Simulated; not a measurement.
# CrGe2N4 bilayer (AA') in a perpendicular field

Aim: how the CrGe2N4 bilayer (AA') screens a field along its normal, and what the field does to its bands. A positive field points along +c.

Method: plane-wave DFT, PBE-D3(BJ), built-in PAW.

**1. The structure**

The cell holds 14 atoms: 8 N, 4 Ge and 2 Cr. Its edges and angles: a = 3.020 Å, b = 3.020 Å, c = 64.811 Å, α = 90.0°, β = 90.0°, γ = 120.0°. Regions: layer 1: CrGe2N4, 7 atoms (4 N, 2 Ge and 1 Cr); layer 2: CrGe2N4, 7 atoms (4 N, 2 Ge and 1 Cr). Vacuum lies along c.

As a file:

```xyz
14
Lattice="3.0200 0.0000 0.0000 -1.5100 2.6154 0.0000 0.0000 0.0000 64.8111" Properties=species:S:1:pos:R:3
N     0.0000    0.0000   23.9500
Ge    0.0000    1.7436   24.5378
N     0.0000    1.7436   26.3778
Cr    0.0000    0.0000   27.3778
N     0.0000    1.7436   28.3778
Ge    0.0000    1.7436   30.2178
N     0.0000    0.0000   30.8055
N     0.0000    1.7436   34.0055
Ge    0.0000    0.0000   34.5933
N     0.0000    0.0000   36.4333
Cr    0.0000    1.7436   37.4333
N     0.0000    0.0000   38.4333
Ge    0.0000    0.0000   40.2733
N     0.0000    1.7436   40.8611
```

**2. Relaxation**

The starting cell is a guess, so the in-plane lattice and the atoms are relaxed first, with the slab cut off from its images along the normal.

The input, input.yaml:

```yaml
crystal:
  lattice:
    - [3.02, 0.0, 0.0]
    - [-1.51, 2.6153967194, 0.0]
    - [0.0, 0.0, 64.8110565021]
  atoms:
    - { symbol: "N", position: [0.0, 0.0, 0.3695357134] }
    - { symbol: Ge, position: [0.3333333333, 0.6666666667, 0.3786046] }
    - { symbol: "N", position: [0.3333333333, 0.6666666667, 0.4069948177] }
    - { symbol: Cr, position: [0.0, 0.0, 0.4224242838], spin: 1.0 }
    - { symbol: "N", position: [0.3333333333, 0.6666666667, 0.4378537499] }
    - { symbol: Ge, position: [0.3333333333, 0.6666666667, 0.4662439676] }
    - { symbol: "N", position: [0.0, 0.0, 0.4753128542] }
    - { symbol: "N", position: [0.3333333333, 0.6666666667, 0.5246871458] }
    - { symbol: Ge, position: [0.0, 0.0, 0.5337560324] }
    - { symbol: "N", position: [0.0, 0.0, 0.5621462501] }
    - { symbol: Cr, position: [0.3333333333, 0.6666666667, 0.5775757162], spin: 1.0 }
    - { symbol: "N", position: [0.0, 0.0, 0.5930051823] }
    - { symbol: Ge, position: [0.0, 0.0, 0.6213954] }
    - { symbol: "N", position: [0.3333333333, 0.6666666667, 0.6304642866] }
  periodic: [true, true, false]
magnetization:
  spin_polarized: true
kpoints:
  mp_grid: { grid: [12, 12, 1] }
hamiltonian:
  xc: pbe
  dispersion: d3bj
scf:
  occupations: { method: fermi_dirac, width: 0.05 }
  convergence: { dr2_threshold: 1.0e-09 }
relax:
  f_tol: 0.004
  max_steps: 90
  cell: {}
output:
  write_potential: true
  write_density: true
  volumetric_format: npy
```

Started as:

```sh
dft run input.yaml --threads 4 --pin off --max-ram 12288MiB --backend cpu --events-out ev --progress --plain --runs-dir out
```

Numbers of over 12 decimals in the logs are rounded to 6 here.

The program printed:

```text
Warning: relax.cell: scf.convergence.dr2_threshold = 1e-9 eV is looser than the 1.93315438791e-10 eV advised for a relaxation that steers and ends on the stress (1e-10 eV for each atom of the cell: 14, times the square of relax.cell.stress_2d_tol = 0.05 N/m over 26.9 Å (the atoms' height at the walk's start and 5 Å past either face), 1.858e-2 GPa, over a crystal's default 0.05). What an SCF threshold leaves in a stress goes as its square root, and in the free energy as the threshold itself, and one threshold admits the most on a small cell: [figures from the program's tests cut] Set scf.convergence.dr2_threshold to 1.93315438791e-10 eV or tighter. [rest of the remark cut]
Engine: dft, aarch64-unknown-linux-gnu
Pseudopotentials: kind: paw
Pseudopotential: N, paw, valence charge 5, recommended cutoff 420 eV (normal), N.paw
Pseudopotential: Ge, paw, valence charge 14, recommended cutoff 420 eV (normal), Ge.paw
Pseudopotential: Cr, paw, valence charge 14, recommended cutoff 420 eV (normal), Cr.paw
Functional definition: PBE
  parameter kappa = 0.804
  parameter beta = 0.066725
  exchange = pbe_x(kappa = kappa, mu = beta*pi^2/3)
  correlation = pbe_c(beta = beta)
Crystal: 14 atoms, lattice volume = 511.910 Å³
Basis set: ecut = 420 eV, 9829 PW (Γ), exchange–correlation on 48×48×900 points (8 copies of the dense FFT grid, shifted against one another)
Bands: 77, of which v1, the nominal top of the filled ones, is band 62 counted from 1 (61 counted from 0)
Symmetry: 12 space group operations
Space group: P-3m1 (ITA 164), of the structure as read, at distance tolerance 8.0e-5 Å
Magnetic group: BNS 164.85 (UNI 1315), of the structure as read, at distance tolerance 8.0e-5 Å
k-points: 19 of 144
Non-local potential: N, projectors of the file, l = 0: 2, l = 1: 2, l = 2: 1
Non-local potential: Ge, projectors of the file, l = 0: 2, l = 1: 2, l = 2: 3, l = 3: 1
Non-local potential: Cr, projectors of the file, l = 0: 3, l = 1: 2, l = 2: 3, l = 3: 1
PAW form: soft (Blöchl's): semilocal exchange-correlation on the pseudo side does not see the compensation charge
PAW one-centre angular grid: N, 110 points (default); XC on 64 Gauss nodes
PAW one-centre angular grid: Ge, 590 points (default); XC on 64 Gauss nodes
PAW one-centre angular grid: Cr, 590 points (default); XC on 64 Gauss nodes
Initial density: superposition of atomic densities (neutral atoms: chi_scale 0, normalization atom)
Starting moments: Σ|m| = 2 μB on 2 of 14 sites
Initial wavefunctions: pseudopotential atomic-orbital guess
Functional: x = pbe(κ = 0.804, μ = 0.219515), c = pbe(β = 0.066725)
SCF iter   1: F=—  HF=-27028.754486 eV  |F-HF|=—  |Δ(HF+E_count)|=         —  Δρ=6.54e-2 (↑6.54e-2 ↓5.95e-2)  dr2=8.69e1  dr2_m=2.62e-1  M=1.009 μB ∫|m|=1.407 μB  β_m=0.30  ethr=3.10e-3  ⟨swp⟩=10.6  Hψ=16731  notcnv=0  defer=13
Mixer restart at iter 1: flushing history
preconditioner: auto → Resta (q_TF=auto, 2.154 Å⁻¹)  ε∞=2.0  [insulator: Δε(μ)=0.113 eV  Ē_g=17.318 eV  σ=0.050 eV  W_gap=0.51  n_scr=44 (ndim 8)  ℏωp=17.1 eV  f_vac=0.688  D(μ)=1.89/eV (n_scr^D=16)  ε∞_Penn≈2.0  vacuum switching on, ρ_ref=2.2e-2 e/Å³]
spin=Collinear: Resta preconditioning applied to the charge; magnetization (m = ρ↑ − ρ↓) channel mixes plain (no charge-response kernel on spin).
SCF iter   2: F=—  HF=-27010.970075 eV  |F-HF|=—  |Δ(HF+E_count)|=    1.78e1  Δρ=1.73e-2 (↑1.73e-2 ↓1.67e-2)  dr2=4.93e0  dr2_m=9.80e-2  M=1.229 μB ∫|m|=1.750 μB  β_m=0.32  ethr=3.10e-3  ⟨swp⟩=5.0  Hψ=8029  notcnv=0  defer=246
SCF iter   3: F=—  HF=-27009.990924 eV  |F-HF|=—  |Δ(HF+E_count)|=   9.79e-1  Δρ=1.08e-2 (↑1.08e-2 ↓1.01e-2)  dr2=1.17e0  dr2_m=4.51e-2  M=1.147 μB ∫|m|=1.685 μB  β_m=0.45  ethr=3.10e-3  ⟨swp⟩=3.4  Hψ=5918  notcnv=0  defer=240
SCF iter   4: F=—  HF=-27009.881241 eV  |F-HF|=—  |Δ(HF+E_count)|=   1.10e-1  Δρ=4.28e-3 (↑4.28e-3 ↓4.22e-3)  dr2=1.65e-1  dr2_m=1.04e-2  M=1.103 μB ∫|m|=1.618 μB  β_m=0.56  ethr=9.42e-4  ⟨swp⟩=3.8  Hψ=6648  notcnv=0  defer=246
SCF iter   5: F=—  HF=-27009.949219 eV  |F-HF|=—  |Δ(HF+E_count)|=         —  Δρ=1.91e-3 (↑1.81e-3 ↓1.91e-3)  dr2=3.91e-2  dr2_m=1.38e-2  M=0.998 μB ∫|m|=1.417 μB  β_m=0.56  ethr=1.33e-4  ⟨swp⟩=3.3  Hψ=6389  notcnv=0  defer=246
SCF iter   6: F=—  HF=-27009.959852 eV  |F-HF|=—  |Δ(HF+E_count)|=   1.06e-2  Δρ=1.47e-3 (↑1.42e-3 ↓1.47e-3)  dr2=1.36e-1  dr2_m=5.22e-3  M=0.982 μB ∫|m|=1.373 μB  β_m=0.36  ethr=3.16e-5  ⟨swp⟩=3.2  Hψ=5741  notcnv=0  defer=242  recentre
SCF iter   7: F=—  HF=-27009.948977 eV  |F-HF|=—  |Δ(HF+E_count)|=   1.09e-2  Δρ=1.38e-3 (↑1.37e-3 ↓1.38e-3)  dr2=3.41e-2  dr2_m=7.34e-3  M=0.987 μB ∫|m|=1.384 μB  β_m=0.49  ethr=3.16e-5  ⟨swp⟩=2.9  Hψ=4771  notcnv=0  defer=235
SCF iter   8: F=—  HF=-27009.947634 eV  |F-HF|=—  |Δ(HF+E_count)|=   1.34e-3  Δρ=7.59e-4 (↑7.59e-4 ↓5.63e-4)  dr2=7.90e-3  dr2_m=1.04e-3  M=0.977 μB ∫|m|=1.345 μB  β_m=0.44  ethr=2.75e-5  ⟨swp⟩=2.2  Hψ=3968  notcnv=0  defer=236
SCF iter   9: F=—  HF=-27009.946355 eV  |F-HF|=—  |Δ(HF+E_count)|=   1.28e-3  Δρ=2.04e-4 (↑2.04e-4 ↓8.51e-5)  dr2=3.92e-4  dr2_m=4.19e-5  M=0.967 μB ∫|m|=1.317 μB  β_m=0.58  ethr=6.37e-6  ⟨swp⟩=2.7  Hψ=4108  notcnv=0  defer=234
SCF iter  10: F=—  HF=-27009.946392 eV  |F-HF|=—  |Δ(HF+E_count)|=   3.77e-5  Δρ=7.17e-5 (↑7.17e-5 ↓6.62e-5)  dr2=2.00e-5  dr2_m=1.59e-5  M=0.965 μB ∫|m|=1.310 μB  β_m=0.61  ethr=3.16e-7  ⟨swp⟩=3.1  Hψ=6228  notcnv=0  defer=234
SCF iter  11: F=—  HF=-27009.946204 eV  |F-HF|=—  |Δ(HF+E_count)|=   1.88e-4  Δρ=4.51e-5 (↑2.15e-5 ↓4.51e-5)  dr2=9.42e-6  dr2_m=3.27e-6  M=0.964 μB ∫|m|=1.304 μB  β_m=0.61  ethr=1.62e-8  ⟨swp⟩=3.3  Hψ=6122  notcnv=0  defer=234
SCF iter  12: F=—  HF=-27009.946204 eV  |F-HF|=—  |Δ(HF+E_count)|=   8.04e-7  Δρ=2.04e-5 (↑2.04e-5 ↓1.18e-5)  dr2=2.31e-6  dr2_m=8.25e-7  M=0.963 μB ∫|m|=1.303 μB  β_m=0.61  ethr=7.60e-9  ⟨swp⟩=2.9  Hψ=5679  notcnv=0  defer=234
SCF iter  13: F=—  HF=-27009.946204 eV  |F-HF|=—  |Δ(HF+E_count)|=   1.43e-7  Δρ=8.87e-6 (↑8.87e-6 ↓7.51e-6)  dr2=1.49e-6  dr2_m=3.20e-8  M=0.963 μB ∫|m|=1.301 μB  β_m=0.58  ethr=1.87e-9  ⟨swp⟩=3.5  Hψ=6498  notcnv=0  defer=234
SCF iter  14: F=—  HF=-27009.946204 eV  |F-HF|=—  |Δ(HF+E_count)|=   4.68e-8  Δρ=3.61e-6 (↑2.65e-6 ↓3.61e-6)  dr2=1.92e-7  dr2_m=1.46e-8  M=0.963 μB ∫|m|=1.301 μB  β_m=0.76  ethr=1.20e-9  ⟨swp⟩=2.7  Hψ=3714  notcnv=0  defer=234
SCF iter  15: F=—  HF=-27009.946204 eV  |F-HF|=—  |Δ(HF+E_count)|=   3.07e-8  Δρ=9.31e-7 (↑9.31e-7 ↓8.67e-7)  dr2=2.23e-8  dr2_m=1.33e-9  M=0.963 μB ∫|m|=1.301 μB  β_m=0.75  ethr=1.55e-10  ⟨swp⟩=3.1  Hψ=6124  notcnv=0  defer=234
[...]
SCF iter   2: F=—  HF=-27011.128534 eV  |F-HF|=—  |Δ(HF+E_count)|=   8.47e-5  Δρ=5.87e-7 (↑5.84e-7 ↓5.87e-7)  dr2=4.85e-9  dr2_m=3.71e-13  M=0.000 μB ∫|m|=0.000 μB  β_m=0.44  ethr=6.86e-12  ⟨swp⟩=6.1  Hψ=11729  notcnv=0
SCF iter   3: F=—  HF=-27011.128534 eV  |F-HF|=—  |Δ(HF+E_count)|=  6.69e-10  Δρ=3.93e-7 (↑3.91e-7 ↓3.93e-7)  dr2=6.62e-10  dr2_m=2.87e-13  M=0.000 μB ∫|m|=0.000 μB  β_m=0.54  ethr=3.91e-12  ⟨swp⟩=2.7  Hψ=5231  notcnv=0
SCF iter   4: F=—  HF=-27011.128534 eV  |F-HF|=—  |Δ(HF+E_count)|=  1.24e-10  Δρ=1.95e-7 (↑1.95e-7 ↓1.95e-7)  dr2=6.89e-10  dr2_m=1.31e-13  M=0.000 μB ∫|m|=0.000 μB  β_m=0.55  ethr=1.00e-12  ⟨swp⟩=3.3  Hψ=6220  notcnv=0
SCF iter   5: F=—  HF=-27011.128534 eV  |F-HF|=—  |Δ(HF+E_count)|=   1.38e-9  Δρ=9.05e-8 (↑8.74e-8 ↓9.05e-8)  dr2=1.62e-10  dr2_m=6.40e-14  M=0.000 μB ∫|m|=0.000 μB  β_m=0.64  ethr=1.00e-12  ⟨swp⟩=2.7  Hψ=3912  notcnv=0
SCF iter   6: F=—  HF=-27011.128534 eV  |F-HF|=—  |Δ(HF+E_count)|=  5.53e-10  Δρ=2.09e-7 (↑2.07e-7 ↓2.09e-7)  dr2=1.67e-9  dr2_m=9.67e-15  M=0.000 μB ∫|m|=0.000 μB  β_m=0.47  ethr=1.00e-12  ⟨swp⟩=2.8  Hψ=3774  notcnv=0  recentre
SCF iter   7: F=-27011.128534 eV  HF=-27011.128534 eV  |F-HF|=7.93e-10  |Δ(HF+E_count)|=  2.84e-10  Δρ=1.42e-7 (↑1.40e-7 ↓1.42e-7)  dr2=6.24e-10  dr2_m=8.35e-15  M=0.000 μB ∫|m|=0.000 μB  ethr=1.00e-12  ⟨swp⟩=13.2  Hψ=19666  notcnv=0
the starting moments were not kept: the SCF closed with an absolute magnetisation of 2.2e-7 μB, where they sum to 2 μB in size (2 sites). That is at most 0.1 of that sum. Measured as dr2_m measures the in/out step, that magnetisation stands 9.0e-15 eV from none, at or under the dr2_threshold of 1.0e-9 eV: it is no larger than a step whose dr2_m would equal this threshold.
SCF 9 converged in 7 iterations: F = -27011.128534 eV  dr2 = 6.24e-10
relax step   9: F+E_penalty+E_count = -27011.12853433 eV  Δ(F+E_penalty+E_count) = +3.408e-4 eV  max|allowed force component| = 1.988e-3 eV/Å  Δτ_max = 0.0000 Å  P = -0.021 N/m  Ω = 485.713 Å³  fix = [c, alpha, beta]  reactions: c -0.000 N/m  stress off target by 2.07e-2 N/m on what of the cell is left free  SCF on the basis re-selected at this cell (its energy is not comparable with the rows above)  (7 SCF iters)
basis re-selected at this cell: Δ(F+E_penalty+E_count) = +3.408e-4 eV, ΔP = -0.005 N/m vs the last step (what re-selecting the basis moved, of the pressure what is left beyond the Pulay correction that the steps carried, after the strain that the cell walked since its last selection, with what the two solves' SCF thresholds leave and, on support functions, any second-order correction that the steps lacked; it is no m [...]
WARN: The output density's exchange-correlation potential varies sharply where the density is thin. Do not read a vacuum level from v_tot or v_xc, or from such a field of the output density. On a cell that repeats whose density bears no net charge and no dipole along the vacuum's axis use v_es (v_loc + v_h of the components); under efield.dipole_correction with no amplitude use v_es + v_field, which holds any externa [...]
SCF converged after 7 iterations
Magnetization: 0.0000 μB (62.0000 up, 62.0000 down)
Absolute magnetization: 0.0000 μB (∫|ρ↑−ρ↓|, with the PAW one-centre terms)
Spin contamination: 0.0000 ħ² per cell (⟨S²⟩ above its minimum at these occupations)
Per-site moments (μB) at R_I (Å): [(-7.134416322522137e-11, 0.753737), (1.9439731071601215e-10, 0.753737), (-1.8816967422500724e-8, 0.774681), (4.3667397424962406e-8, 0.839415), (-2.8031349588056902e-8, 0.774165), (4.89538919828577e-10, 0.752626), (-3.0308717742966393e-10, 0.752626), (-3.0308720878370315e-10, 0.752626), (4.8953871438181e-10, 0.752626), (-2.803134954579329e-8, 0.774165), (4.3667397226125035e-8, 0.839415), (-1.8816967489075052e-8, 0.774681), (1.943972404286626e-10, 0.753737), (-7.134412684730306e-11, 0.753737)]
Free energy (F): -27011.128534 eV
Harris-Foulkes:  -27011.128534 eV  (|F-HF|=7.93e-10)
Internal energy: -27011.123647 eV  (E = F + TS)
E sigma→0 (E₀):  -27011.126091 eV
Entropy (-TS):   -0.004887 eV (-0.349 meV/atom)
Fermi energy:    -5.719552 eV
--- Per-component energies (eV) ---
  E_band       = -3031.597105
  E_kinetic    = 2175.210422
  E_local      = -1807084.372001  (includes V_loc(G=0)·N_el)
  E_nonlocal   = 2213.480352
  E_hartree    = 901394.966509
  E_xc         = -1061.719564
  E_vxc        = -1225.951068  (∫ρ·V_xc dr)
  E_paw        = -11497.754561  (= ΣΔE_a)
  E_vpaw       = -1899.897371  (= ΣTr[D̂ρ^β])
  E_aug_tail   = 0.002520  (compensation charges beyond the density's cutoff)
  E_ewald      = 886852.331288
  E_disp       = -3.268613  (pairwise vdW)
  E_smearing   = -0.004887  (= −TS)
  E_closure    = -0.000000  (closes the sum)
  Σ components = -27011.128534   (vs F -27011.128534, Δ=0.00e0)
--- Forces (eV/Å), atoms counted from 1 ---
  atom   1  N     -0.00000000    -0.00000000     0.00183821
  atom   2  Ge     0.00000000     0.00000000    -0.00180593
  atom   3  N     -0.00000000    -0.00000000     0.00144080
  atom   4  Cr     0.00000000    -0.00000000    -0.00062314
  atom   5  N      0.00000000    -0.00000000    -0.00198822
  atom   6  Ge     0.00000000     0.00000000    -0.00036464
  atom   7  N      0.00000000    -0.00000000     0.00168237
  atom   8  N      0.00000000     0.00000000    -0.00168237
  atom   9  Ge     0.00000000    -0.00000000     0.00036464
  atom  10  N      0.00000000     0.00000000     0.00198822
  atom  11  Cr     0.00000000     0.00000000     0.00062314
  atom  12  N      0.00000000     0.00000000    -0.00144080
  atom  13  Ge    -0.00000000    -0.00000000     0.00180593
  atom  14  N      0.00000000     0.00000000    -0.00183821
  max |Σ_I F_I| component: 3.70e-17 eV/Å
--- 2D stress c σ (N/m, compression-positive) ---
       -0.020668      -0.000000      -0.000000
       -0.000000      -0.020668       0.000000
       -0.000000       0.000000      -0.000000
  P = ½ c Tr σ = -0.0207 N/m
--- Band table (eV; the first three rows and the last of 38) ---
  k-point 0 ↑: bands = [... 58 lower, -7.5761, -7.0702, -5.9163, -5.7772, -3.9379, -3.9379, -3.9377, -3.9377, ... 11 higher]
  k-point 1 ↑: bands = [... 58 lower, -7.3697, -7.0154, -5.9067, -5.8280, -4.1257, -4.0970, -3.9914, -3.9098, ... 11 higher]
  k-point 2 ↑: bands = [... 58 lower, -7.3692, -7.1324, -6.1332, -6.1221, -4.2956, -4.2403, -4.2344, -4.1339, ... 11 higher]
  k-point 18 ↓: bands = [... 58 lower, -7.6842, -7.6842, -6.5795, -6.5777, -5.6465, -5.6465, -4.3650, -4.3650, ... 11 higher]
  the weakly bound empty levels are not read free of the cell's end (no_gap_told)
--- Relaxed structure (7 steps of the walk, 7 accepted, 2 SCFs on fresh bases) ---
  F+E_penalty+E_count = -27011.12853433 eV   max|allowed force component| = 1.988e-3 eV/Å   (the final SCF, on the basis selected at the relaxed cell)
  cell:  # Å, volume = 485.7126 Å³
    - [2.941710, 0.0, 0]
    - [-1.470855, 2.547595, 0]
    - [0, 0, 64.8110565021]
  atoms:
    - { symbol: N, position: [-2.373096881896286e-18, -5.088522196306353e-17, 0.365310] }
    - { symbol: Ge, position: [0.333333, 0.666667, 0.375710] }
    - { symbol: N, position: [0.333333, 0.666667, 0.404686] }
    - { symbol: Cr, position: [8.054678476197706e-18, -5.088522196306351e-17, 0.421989] }
    - { symbol: N, position: [0.333333, 0.666667, 0.439284] }
    - { symbol: Ge, position: [0.333333, 0.666667, 0.468242] }
    - { symbol: N, position: [1.8096800610433028e-17, -5.08852219630635e-17, 0.478528] }
    - { symbol: N, position: [0.333333, 0.666667, 0.521472] }
    - { symbol: Ge, position: [3.755660034671574e-18, -5.088522196306325e-17, 0.531758] }
    - { symbol: N, position: [5.316288432805962e-18, -5.088522196306326e-17, 0.560716] }
    - { symbol: Cr, position: [0.333333, 0.666667, 0.578011] }
    - { symbol: N, position: [1.5602911008450048e-17, -5.088522196306325e-17, 0.595314] }
    - { symbol: Ge, position: [1.7216579071283885e-17, -5.088522196306324e-17, 0.624290] }
    - { symbol: N, position: [0.333333, 0.666667, 0.634690] }
```

Run time: 6.1 min. Hardware: 4 threads of Arm Neoverse V1, shared host; peak memory 2 GiB.

The steps of the relaxation:

```tsv
step	energy less that of the first step (eV)	largest force component (eV/Å)	volume (Å³)
1	0.0000	1.8653	511.91
2	-1.1345	0.3937	491.26
3	-1.1998	0.1137	485.07
4	-1.2009	0.0659	485.79
5	-1.2012	0.0184	485.79
6	-1.2010	0.0009	486.08
7*	-1.1822	0.0017	486.08
8	-1.1827	0.0020	485.71
9*	-1.1823	0.0020	485.71
```

Relaxation steps marked * repeat the geometry before them on a plane-wave basis chosen anew for their cell, so energy and pressure can jump there.

The run keeps the 12 symmetry operations that it works with, so distortions that break them were not tested.

```tsv
cell as run	before	after	change
a (Å)	3.020	2.942	-2.6 %
b (Å)	3.020	2.942	-2.6 %
```

The atoms that moved most (Å, along periodic axes as changes of fractional coordinates times the final cell, across vacuum about the mean position):

```tsv
atom	dx	dy	dz	length
N14	0.000	0.000	0.274	0.274
N1	0.000	0.000	-0.274	0.274
N8	0.000	0.000	-0.208	0.208
N7	0.000	0.000	0.208	0.208
Ge2	0.000	0.000	-0.188	0.188
Ge13	0.000	0.000	0.188	0.188
N12	0.000	0.000	0.150	0.150
N3	0.000	0.000	-0.150	0.150
```

The relaxed structure:

```xyz
14
Lattice="2.9417 0.0000 0.0000 -1.4709 2.5476 0.0000 0.0000 0.0000 64.8111" Properties=species:S:1:pos:R:3
N     0.0000    0.0000   23.6761
Ge    0.0000    1.6984   24.3501
N     0.0000    1.6984   26.2281
Cr    0.0000    0.0000   27.3496
N     0.0000    1.6984   28.4705
Ge    0.0000    1.6984   30.3472
N     0.0000    0.0000   31.0139
N     0.0000    1.6984   33.7972
Ge    0.0000    0.0000   34.4638
N     0.0000    0.0000   36.3406
Cr    0.0000    1.6984   37.4615
N     0.0000    0.0000   38.5829
Ge    0.0000    0.0000   40.4609
N     0.0000    1.6984   41.1349
```

This step gave:

* energy at zero smearing: -27011.1261 eV

The lattice constant a goes from 3.020 to 2.942 Å.

(Continued in part 2 of 4.)

[Logs are printed without paths, hosts, clocks, repeated set-up lines and the standing remarks that a program may print on its own settings, such as how far it seeks lower states.]

[Hosts, paths, dates, database ids (printed as entryN), source tags and the programs' standing remarks are cut or masked in the printed files.]

[Maps of the electrostatic potential energy from the program leave out the sawtooth potential of an applied field or a dipole correction, so their vacuum need not be flat; planar profiles and work functions include it.]
